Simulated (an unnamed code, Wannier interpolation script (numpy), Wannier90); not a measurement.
# free-standing square Cu monolayer, spacing 2.904 A: spin Hall conductivity from Wannier functions, part 2 of 2

Aim: the intrinsic spin Hall conductivity of free-standing square Cu monolayer, spacing 2.904 A and its change with filling.

unnamed code; PBE, plane waves, spinors with spin–orbit coupling; Wannier interpolation.

So far. Step 2 (Self-consistent run): The moments are lost. Step 3 (Wannier functions): The run wrote the overlaps, projections and energies for the next step.

## (4) Interpolation on dense meshes

Level of this step: Wannier interpolation of PBE plane-wave DFT on spinors with spin-orbit coupling, norm-conserving fully relativistic potentials; rigid bands, intrinsic parts; majority spin along the axis (Wannier interpolation script (numpy)).

Now the model is summed over the zone. Several meshes show the convergence; the finer ones use the symmetry of the state to skip equivalent points.

A script picks the subspace from the projections, lowers the spread by a short descent, and takes spin and orbital operators from the orthonormalised projections. Pairs of states closer than 0.02 eV are damped in the spin and orbital sums (the key broadening serves the optics alone). Meshes are rounded to multiples of the Wannier mesh, and the results are averaged over the point group, which imposes its zeros and equalities. The tops of the windows are set anew from the energies on the Wannier mesh. The cell holds 14.0 Å along the normal, vacuum included. Logs give S/cm of that cell; tables and results give the sheet's conductance, and components with a current or field along the normal have no meaning. The axis is that of the majority spin, which the programs print as a positive magnetization.

Contents of berry.in:

```
seed = w
model = projections
fermi_energy = -2.62810
temperature = 300
threads = 2
electrons = 11
meshes = 55 55 1  120 120 1  180 180 1
reduce_mesh = true
outer_window = -6.25 34.24
frozen_window = -6.25 0.37
subspace_iterations = 15
spread_steps = 150
start = atomic
broadening = 0.1
bands_file = bands.tsv
path = 0 0 0  0 0.5 0  0.5 0.5 0  0 0 0
check_window = 1.5
```

Started as:

```sh
$ python berry.py berry.in
```

What it wrote:

```text
Wannier interpolation of Berry-phase quantities

 bands 138, functions 18, k-points 25 (5 5 1), neighbours 6
 states in the outer window: 106 to 128; frozen: 12 to 14
 subspace: Omega_I = 12.8181 A^2 after 15 iterations; least singular value of the projections 1.46e-01; spread descent 39 steps; share on the trial orbitals 0.9489
 total spread 20.6836 A^2
   n      centre (A)                     spread (A^2)
   1    0.0000    0.0000    7.0000     1.8549
   2    0.0000    0.0000    7.0000     1.8549
   3    0.0000    0.0000    7.0000     2.7556
   4    0.0000    0.0000    7.0000     2.7556
   5    0.0000    0.0000    7.0000     1.7584
   6    0.0000    0.0000    7.0000     1.7584
[...]
sums are averaged over 32 operations of the point group (16 with time reversal)
 Fermi level of the model for 11 electrons at 300 K: -2.7232 eV (-95 meV from the typed one)

 bands on the path within 1.5 eV of the Fermi level: miss against the run's own, r.m.s. 16.9 meV, largest 199 meV (814 levels)
 model ready after 4 s

 anomalous Hall conductivity at the Fermi level (S/cm)
   mesh            T = 0: yz          zx          xy    |  T: yz          zx          xy       seconds   points summed
   55   55    1          0.0         0.0         0.0  |         0.0         0.0         0.0       1.0      3025
  120  120    1          0.0         0.0         0.0  |         0.0         0.0         0.0       0.8      2275
  180  180    1          0.0         0.0         0.0  |         0.0         0.0         0.0       1.5      4750
 mesh 55 55 1: spin Hall z:xy x:yz y:zx      24.9       0.5       0.7; orbital     -98.7     -40.0    -181.7; Nernst   0.000   0.000   0.000
 mesh 120 120 1: spin Hall z:xy x:yz y:zx      25.0       0.5       0.7; orbital     -98.8     -40.0    -182.0; Nernst   0.000   0.000   0.000
 mesh 180 180 1: spin Hall z:xy x:yz y:zx      25.0       0.5       0.7; orbital     -98.8     -40.0    -182.0; Nernst   0.000   0.000   0.000
 largest part removed by the averaging on the shifted mesh 55 55 1 (noise of model and mesh): ahc 0, shc 0, ohc 0

 at the Fermi level, T = 300 K: states below 11.000, density of states 0.362 /eV a cell
[...]
plasma energies xx yy zz (eV):    3.369    3.369    0.000
[...]
spin Hall conductivity ((hbar/e) S/cm); rows current, columns field
   x         0.0        0.0        0.0
             0.0        0.0        0.5
             0.0       -0.7        0.0
   y         0.0        0.0       -0.5
             0.0        0.0        0.0
             0.7        0.0        0.0
   z         0.0       25.0        0.0
           -25.0        0.0        0.0
             0.0        0.0        0.0
 orbital (atom-centred) Hall conductivity ((hbar/e) S/cm); rows current, columns field
   x         0.0        0.0        0.0
             0.0        0.0      -40.0
             0.0      182.0        0.0
   y         0.0        0.0       40.0
             0.0        0.0        0.0
          -182.0        0.0        0.0
   z         0.0      -98.8        0.0
            98.8        0.0        0.0
             0.0        0.0        0.0
[...]
done after 7 s
```

Elapsed: 7.6 s, on 2 threads of Arm Neoverse V1, shared host; peak memory 0.26 GiB.

Counting electrons on the dense mesh moves the Fermi energy by -95 meV from the typed one; the mesh and smearing of the self-consistent run and the miss of the model all enter. All sums of the script use the moved value.

The model follows the run's bands within 1.5 eV of the Fermi energy to 17 meV r.m.s. and 199 meV at worst, inside the 50 and 400 meV that were set as limits.

Wannier model against the run's bands. The electronic bands at the labelled points (eV, zero at the Fermi level of the self-consistent run; # counts the bands kept):

```
          point     #5     #6     #7     #8     #9    #10    #11    #12
              Γ  -1.15  -1.15  -0.81  -0.81  -0.80  -0.80  -0.66  -0.66
0.53 of the way  -1.20  -1.20  -0.96  -0.96  -0.89  -0.89  -0.72  -0.72
              X  -1.04  -1.04  -0.89  -0.89  -0.70  -0.70   2.02   2.02
0.47 of the way  -1.21  -1.21  -0.95  -0.95  -0.79  -0.79   2.56   2.56
              M  -1.15  -1.15  -0.76  -0.76  -0.53  -0.53   4.99   4.99
0.53 of the way  -1.18  -1.18  -0.95  -0.95  -0.93  -0.93  -0.72  -0.72
              Γ  -1.15  -1.15  -0.81  -0.81  -0.80  -0.80  -0.66  -0.66
```

The same for DFT:

```
point     #5     #6     #7     #8     #9    #10    #11    #12
    Γ  -1.15  -1.15  -0.81  -0.81  -0.80  -0.80  -0.66  -0.66
    X  -1.04  -1.04  -0.89  -0.89  -0.70  -0.70   1.62   1.62
    M  -1.15  -1.15  -0.76  -0.76  -0.52  -0.52   5.01   5.01
    Γ  -1.15  -1.15  -0.81  -0.81  -0.80  -0.80  -0.66  -0.66
```

On the meshes from coarse to fine the spin Hall component z:xy at 300 K reads 0.090, 0.090 and 0.090 (hbar/e) e²/h. The value is small.

T = 300 K, mesh [180, 180, 1]. Table of spin Hall conductivity, z:xy by shift of the Fermi energy, zero at the neutral filling:

```
shift of the Fermi energy (eV)  spin Hall conductivity, z:xy ((hbar/e) e²/h)
                         -1.50                                         -0.94
                         -1.35                                         -1.74
                         -1.20                                        -0.969
                         -1.05                                          0.26
                         -0.95                                          1.36
                         -0.80                                         0.856
                         -0.65                                        -0.186
                         -0.50                                         0.089
                         -0.35                                         0.147
                         -0.20                                         0.121
                         -0.05                                         0.097
                          0.00                                          0.09
                          0.05                                         0.084
                          0.20                                         0.069
                          0.35                                         0.057
                          0.50                                         0.049
                          0.65                                         0.042
                          0.80                                         0.036
                          0.95                                         0.032
                          1.05                                          0.03
                          1.20                                         0.026
                          1.35                                         0.024
                          1.50                                         0.022
```

## (5) Summary of results

| Quantity | Value |
| --- | --- |
| state | non-magnetic |
| spin Hall conductivity z:xy (spin:current,field) at 300 K | 0.09 (hbar/e) e²/h |
| Wannier functions | 18, miss along the path 17 meV r.m.s. near the Fermi energy |

The spin Hall conductivity z:xy is 0.09 (hbar/e) e²/h. Within ±1.0 eV this spin Hall component is largest in size, about 1.6, with the Fermi energy shifted by -0.90 eV, and it changes sign in that range; away from zero shift the mesh wasn't checked. Only the intrinsic part is computed; wherever there are carriers, scattering adds side-jump and skew parts of either sign. The typed moments were lost or fell under 0.15 μB, so the values are those of a state taken as non-magnetic. The atoms were not relaxed.

[Logs and program files are shortened in this print: banners, set-up blocks, solver, clock and traceback lines can be left out without a mark of their own.]

[Logs are printed without paths, hosts, clocks, repeated set-up lines and the standing remarks that a program may print on its own settings, such as how far it seeks lower states.]

[Hosts, paths, dates, database ids (printed as entryN), source tags and the programs' standing remarks are cut or masked in the printed files.]

[Where a cell is said to come from a database of computed structures, the database is the Materials Project.]

[Lattice constants of own cells that a recipe calls measured were typed without a cited source.]

[This study's Quantum ESPRESSO runs used version 7.5.]
